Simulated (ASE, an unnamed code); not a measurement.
# 1/2<111> screw dislocation dipole in a Li-Mo solid solution (120 atoms): cost and accuracy of settings

One fixed geometry of 1/2<111> screw dislocation dipole in a Li-Mo solid solution (120 atoms) is solved on a ladder of settings. A setting counts as converged where the r.m.s. difference of forces stays under 1 % of the r.m.s. force.

Main program and level: unnamed code; Kohn-Sham DFT, PBE, PAW (set soft_2), plane waves.

This is a report of a sequence of runs, with most program output left out.

### Step 1. Starting point

The cell holds 120 atoms: 98 Li and 22 Mo. Cell: a = 33.742 Å, b = 24.397 Å, c = 2.982 Å, α = 93.5°, β = 90.0°, γ = 90.0°. It derives from Li and Mo. Bcc Li lattice (a = 3.4438 Å, the value set for the mixture), x, y, z along [11-2], [-110], [111], 4 x 5 x 1 period; two opposite 1/2<111> screw dislocations along z, half a cell apart on one glide plane, laid by the isotropic elastic field summed over images, cell tilted by half the Burgers vector; 22 of 120 Li sites given to Mo at random (lattice constant by Vegard's rule between Li and Mo); not relaxed, displaced by a Gaussian of 0.02 Å.

What the set-up can't give: The cell is under 6 Å thick along one periodic direction, so every atom has periodic images of itself close by, which move with it. The host structure and its lattice constant were typed by rule, without a check against the phase diagram.

### Step 2. Plane-wave single point

The first run fixes the reference, at a cutoff of 420 eV.

File input.yaml:

```yaml
crystal:
  lattice:
    - [33.74221, 0.0, 0.0]
    - [0.0, 24.35134, -1.4912]
    - [0.0, 0.0, 2.98242]
  atoms:
    - { symbol: Li, position: [0.87596, 0.0995, 0.17494] }
    - { symbol: Li, position: [0.9577, 0.10071, 0.48334] }
    - { symbol: Li, position: [0.75103, 0.99937, 0.16387] }
    - { symbol: Li, position: [0.83319, 0.0012, 0.47414] }
    - { symbol: Li, position: [0.91648, 0.99968, 0.82211] }
    - { symbol: Mo, position: [0.87435, 0.29986, 0.19459] }
    - { symbol: Mo, position: [0.95836, 0.30048, 0.49728] }
    - { symbol: Mo, position: [0.75068, 0.20074, 0.27476] }
    - { symbol: Mo, position: [0.83387, 0.19944, 0.55109] }
    - { symbol: Li, position: [0.91611, 0.19978, 0.85441] }
    - { symbol: Li, position: [0.62459, 0.09967, 0.24395] }
    - { symbol: Li, position: [0.70783, 0.09945, 0.5616] }
    - { symbol: Li, position: [0.791, 0.10019, 0.88009] }
    - { symbol: Li, position: [0.50044, 0.99984, 0.16941] }
    - { symbol: Li, position: [0.58289, 0.00139, 0.50866] }
    - { symbol: Li, position: [0.66629, 0.00016, 0.85036] }
    - { symbol: Li, position: [0.87507, 0.50051, 0.10641] }
    - { symbol: Li, position: [0.95812, 0.49906, 0.45127] }
    - { symbol: Li, position: [0.74988, 0.40048, 0.43265] }
    - { symbol: Mo, position: [0.83389, 0.40023, 0.53165] }
    - { symbol: Mo, position: [0.91622, 0.40103, 0.8261] }
    - { symbol: Li, position: [0.62482, 0.3004, 0.43544] }
    - { symbol: Mo, position: [0.709, 0.30125, 0.72899] }
    - { symbol: Li, position: [0.79084, 0.29881, 0.93992] }
    - { symbol: Li, position: [0.50009, 0.20072, 0.35198] }
    - { symbol: Li, position: [0.58213, 0.19975, 0.68265] }
    - { symbol: Li, position: [0.6668, 0.20063, 0.98357] }
    - { symbol: Li, position: [0.37488, 0.10015, 0.24489] }
    - { symbol: Li, position: [0.45845, 0.1001, 0.58458] }
    - { symbol: Li, position: [0.54189, 0.1001, 0.9322] }
    - { symbol: Li, position: [0.25071, 0.00015, 0.15638] }
    - { symbol: Li, position: [0.33295, 0.00035, 0.50086] }
    - { symbol: Li, position: [0.41646, 4.0e-05, 0.83537] }
    - { symbol: Li, position: [0.87541, 0.69963, 0.08004] }
    - { symbol: Li, position: [0.95857, 0.70049, 0.4217] }
    - { symbol: Li, position: [0.7501, 0.60061, 0.93273] }
    - { symbol: Li, position: [0.83318, 0.60003, 0.36338] }
    - { symbol: Li, position: [0.91685, 0.60069, 0.75044] }
    - { symbol: Li, position: [0.62521, 0.49892, 0.70627] }
    - { symbol: Li, position: [0.70738, 0.50092, 0.08812] }
    - { symbol: Li, position: [0.79165, 0.49936, 0.68184] }
    - { symbol: Li, position: [0.50117, 0.39847, 0.58024] }
    - { symbol: Li, position: [0.5843, 0.40028, 0.89515] }
    - { symbol: Mo, position: [0.66718, 0.39985, 0.21258] }
    - { symbol: Li, position: [0.37427, 0.30045, 0.4257] }
    - { symbol: Li, position: [0.45796, 0.30043, 0.77548] }
    - { symbol: Li, position: [0.54214, 0.30004, 0.11899] }
    - { symbol: Mo, position: [0.24994, 0.20071, 0.25512] }
    - { symbol: Mo, position: [0.33365, 0.20011, 0.6358] }
    - { symbol: Li, position: [0.41703, 0.20019, 0.00778] }
    - { symbol: Li, position: [0.12482, 0.098, 0.17803] }
    - { symbol: Li, position: [0.20963, 0.10036, 0.52501] }
    - { symbol: Mo, position: [0.29159, 0.0999, 0.88534] }
    - { symbol: Li, position: [0.99933, 0.99958, 0.13844] }
    - { symbol: Mo, position: [0.08348, 0.99976, 0.48306] }
    - { symbol: Mo, position: [0.16656, 0.00081, 0.81982] }
    - { symbol: Li, position: [0.8763, 0.89844, 0.11495] }
    - { symbol: Li, position: [0.95887, 0.90208, 0.45721] }
    - { symbol: Li, position: [0.75003, 0.79981, 0.06381] }
    - { symbol: Li, position: [0.83316, 0.80056, 0.41265] }
    - { symbol: Mo, position: [0.91591, 0.80026, 0.77041] }
    - { symbol: Li, position: [0.62577, 0.69991, 0.93261] }
    - { symbol: Li, position: [0.70867, 0.7002, 0.30915] }
    - { symbol: Li, position: [0.79162, 0.70095, 0.69648] }
    - { symbol: Mo, position: [0.50113, 0.60091, 0.82128] }
    - { symbol: Li, position: [0.58237, 0.60049, 0.15903] }
    - { symbol: Li, position: [0.66715, 0.60086, 0.52039] }
    - { symbol: Li, position: [0.37549, 0.49954, 0.72937] }
    - { symbol: Li, position: [0.45754, 0.49855, 0.02143] }
    - { symbol: Li, position: [0.54114, 0.49908, 0.37733] }
    - { symbol: Li, position: [0.24981, 0.3989, 0.30081] }
    - { symbol: Li, position: [0.33299, 0.39898, 0.8671] }
    - { symbol: Li, position: [0.41704, 0.39964, 0.24111] }
    - { symbol: Li, position: [0.12508, 0.30133, 0.18898] }
    - { symbol: Li, position: [0.20926, 0.30009, 0.56553] }
    - { symbol: Li, position: [0.29312, 0.29955, 0.00858] }
    - { symbol: Li, position: [0.99958, 0.19983, 0.17274] }
    - { symbol: Li, position: [0.08345, 0.20054, 0.52246] }
    [... 36 atom lines left out ...]
    - { symbol: Li, position: [0.2914, 0.90027, 0.77376] }
    - { symbol: Li, position: [1.0e-05, 0.79986, 0.10699] }
    - { symbol: Li, position: [0.08361, 0.79903, 0.44433] }
    - { symbol: Mo, position: [0.16721, 0.79984, 0.76179] }
    - { symbol: Li, position: [0.04125, 0.69956, 0.76654] }
    - { symbol: Li, position: [0.04155, 0.89963, 0.78722] }
kpoints:
  mp_grid: { grid: [1, 1, 7] }
hamiltonian:
  xc: pbe
scf:
  occupations: { method: methfessel_paxton, width: 0.15 }
output:
  forces: true
  stress: true
  populations: true
  dos:
    method: { smearing: { sigma: 0.08 } }
    de: 0.1
    projected: { site_lists: { Li: [Li], Mo: [Mo] } }
  eigenvalues: true
  write_density: true
  write_potential: true
  volumetric_format: npy
  elf: true
```

The run is started by

```sh
$ dft run input.yaml --threads 4 --pin off --max-ram 8192MiB --backend cpu --events-out ev --progress --plain --runs-dir out
```

Elapsed: 12 min, on 4 threads of Arm Neoverse V2, shared host; peak memory 6.3 GiB.

The program notes that it cut back its work space to fit the memory limit.

Read from the output:

- free energy: -129043.9018 eV
- free energy per atom: -1075.3658 eV/atom
- SCF cycles: 11
- pressure: -6.786 GPa
- r.m.s. force component: 0.5279 eV/Å
- longest force: 3.51 eV/Å
- Fermi energy: 3.375 eV
- levels partly filled by over 2 per cent: 48
- spilling of the projection: 0.01747

The r.m.s. force component of 0.53 eV/Å and the pressure of -6.8 GPa set the scale for the differences below.

### Step 3. Functional BLYP

BLYP pairs Becke exchange with LYP correlation, a common choice for molecules and liquids; it tends to underbind solids.

This step: Kohn-Sham DFT, BLYP, PAW (set soft_2), plane waves (unnamed code).

input.yaml, the sections that differ from step 2:

```yaml
hamiltonian:
  xc: blyp
output:
  forces: true
  stress: true
  populations: intrinsic
  dos:
    method: { smearing: { sigma: 0.08 } }
    de: 0.1
    projected: { site_lists: { Li: [Li], Mo: [Mo] } }
  eigenvalues: true
# crystal, kpoints, scf: as in step 2
```

It took 12 min on 4 threads; peak memory 6.3 GiB.

Forces differ from the reference by 69 meV/Å r.m.s., 13 % of their size; the pressure by +0.66 GPa.

### Step 4. Cutoff 250 eV

The basis is cut, and this run measures the price in accuracy. It goes from 420 to 250 eV.

This step: Kohn-Sham DFT, PBE, PAW (set soft_2), plane waves (unnamed code).

Edit input.yaml of step 3 so:

```diff
@@ -10,3 +10,3 @@
 hamiltonian:
-  xc: blyp
+  xc: pbe
 scf:
@@ -18,3 +18,3 @@
   dos:
-    method: { smearing: { sigma: 0.08 } }
+    method: { smearing: { sigma: 0.15 } }
     de: 0.1
@@ -22 +22,3 @@
   eigenvalues: true
+basis:
+  ecutwfc: "250 eV"
```

Elapsed: 3.7 min, on 4 threads; peak memory 5.1 GiB.

The program notes that the cutoff lies under the one recommended for these potentials.

Forces differ from the reference by 16 meV/Å r.m.s., 3.1 % of their size, over a tolerance of 1 %; the energy by +125 meV/atom and the pressure by -0.13 GPa. The setting is coarser than the default on purpose.

### Step 5. Γ point alone

Dropping to Γ tests how far the cell itself samples the zone.

input.yaml, the sections that differ from step 4:

```yaml
kpoints:
  mp_grid: { grid: [1, 1, 1] }
output:
  forces: true
  stress: true
  populations: intrinsic
  dos:
    method: { smearing: { sigma: 0.08 } }
    de: 0.1
    projected: { site_lists: { Li: [Li], Mo: [Mo] } }
  eigenvalues: true
# crystal, hamiltonian, scf: as in step 4
# basis: removed
```

Wall time 51 s (4 threads); peak memory 3.1 GiB.

Forces differ from the reference by 385 meV/Å r.m.s., 73 % of their size, far over a tolerance of 1 %; the energy by -951 meV/atom and the pressure by -2.3 GPa. The setting is coarser than the default on purpose.

### Step 6. Support functions medium

The cell is solved in localised support functions. The level medium gives here a grid of 144×108×18 points and a radius of 4.09 Å.

This step: Kohn-Sham DFT, PBE, PAW (set soft_2), localised support functions (medium) (unnamed code).

input.yaml, the sections that differ from step 5:

```yaml
kpoints:
  mp_grid: { grid: [1, 1, 7] }
scf:
  occupations: { method: methfessel_paxton, width: 0.15 }
  eigensolver: { kind: { support_functions: { accuracy: medium } } }
  max_iter: 150
output:
  forces: true
  stress: true
# crystal, hamiltonian: as in step 5
```

Wall time 4.6 min (4 threads); peak memory 4.3 GiB.

The program notes that the band table was not solved further than the SCF left it and it switched symmetry off.

Keys that differ from the reference: support_functions.accuracy = "medium" and scf.max_iter = 150.

Forces differ from the reference by 0.36 meV/Å r.m.s., 0.068 % of their size, well within a tolerance of 1 %; the energy by -0.34 meV/atom.

### Step 7. The ladder side by side

Differences are against the plane-wave reference (Kohn-Sham DFT, PBE, PAW (set soft_2), plane waves), whose r.m.s. force component is 0.528 eV/Å. Energies are set beside the reference only for runs with its functional, potentials and electron count. The program adds a Pulay correction for the finite basis to its stress, so pressure follows the cutoff otherwise than in a code without one. Times are for 4 threads of Arm Neoverse V2, shared host. The reference's time includes the DOS, ELF and grids, which some other runs skip.

```
                     run  Δ force, r.m.s. (meV/Å)  share of r.m.s. force (%)  Δ energy (meV/atom)  Δ pressure (GPa)  cycles     time  host memory (GiB)
               reference                        -                          -                    -                 -      11   12 min                6.3
         functional BLYP                     68.6                       13.0                    -             0.659      13   12 min                6.3
           cutoff 250 eV                     16.1                       3.05                  125            -0.130      12  3.7 min                5.1
           Γ point alone                      385                       73.0                 -951             -2.30      12     51 s                3.1
support functions medium                    0.359                     0.0681               -0.341            0.0021      13  4.6 min                4.3
```

### Step 8. What the reference run shows

The comparisons rest on this run, so its electronic structure is set out here.

Length of the force by element:

```
element  coordination  atoms  mean length of the force (eV/Å)  spread   least   most
     Li           all     98                            0.247   0.163  0.0104  0.549
     Mo           all     22                             1.73    1.09  0.0882   3.51
```

States in the cell by windows of 0.5 eV, zero at the Fermi level; the larger projections on atomic orbitals stand beside the total:

```
from (eV)  to (eV)  total  Mo d  Li s  Mo s
      -10       -5    0.0   0.0   0.0   0.0
       -5     -4.5    0.3   0.0   0.1   0.2
     -4.5       -4    1.6   0.1   0.5   1.1
       -4     -3.5    3.7   0.1   1.6   1.9
     -3.5       -3    7.1   0.5   4.0   2.5
       -3     -2.5   13.2   2.2   7.4   3.4
     -2.5       -2   22.7   8.1  11.4   2.9
       -2     -1.5   35.1  18.6  13.5   2.4
     -1.5       -1   50.2  32.5  14.5   1.8
       -1     -0.5   44.3  27.0  12.6   2.3
     -0.5        0   46.6  26.7  12.5   2.4
        0      0.5   46.6  26.5  10.1   1.8
      0.5        1   42.5  19.5   9.4   1.2
        1      1.5   37.0  18.8   7.0   1.1
      1.5        2   36.1  18.7   6.0   1.2
        2      2.5   24.1   7.2   5.2   1.0
      2.5        3   19.5   4.3   3.7   0.8
```

The curve was stored every 0.100 eV, coarse against its broadening of 0.08 eV, so these counts are rough.

The stored curve holds about 225 of the 602 electrons; the rest, give or take the few that broadening carries across the Fermi level, lie in deeper levels below its range.

The levels nearest the highest filled one (over half full), pooled over k-points and spins:

```
level less the highest filled one (eV)  occupation
                               -0.0279        1.32
                               -0.0217        1.26
                               -0.0207        1.25
                               -0.0193        1.23
                               -0.0162        1.20
                                     0        1.01
                                0.0041       0.969
                                 0.006       0.947
                                0.0095       0.908
                                0.0106       0.896
                                0.0158       0.838
                                0.0176       0.818
```

(Continued in part 2 of 2.)

[Logs are printed without paths, hosts, clocks, repeated set-up lines and the standing remarks that a program may print on its own settings, such as how far it seeks lower states.]

[Hosts, paths, dates, database ids (printed as entryN), source tags and the programs' standing remarks are cut or masked in the printed files.]
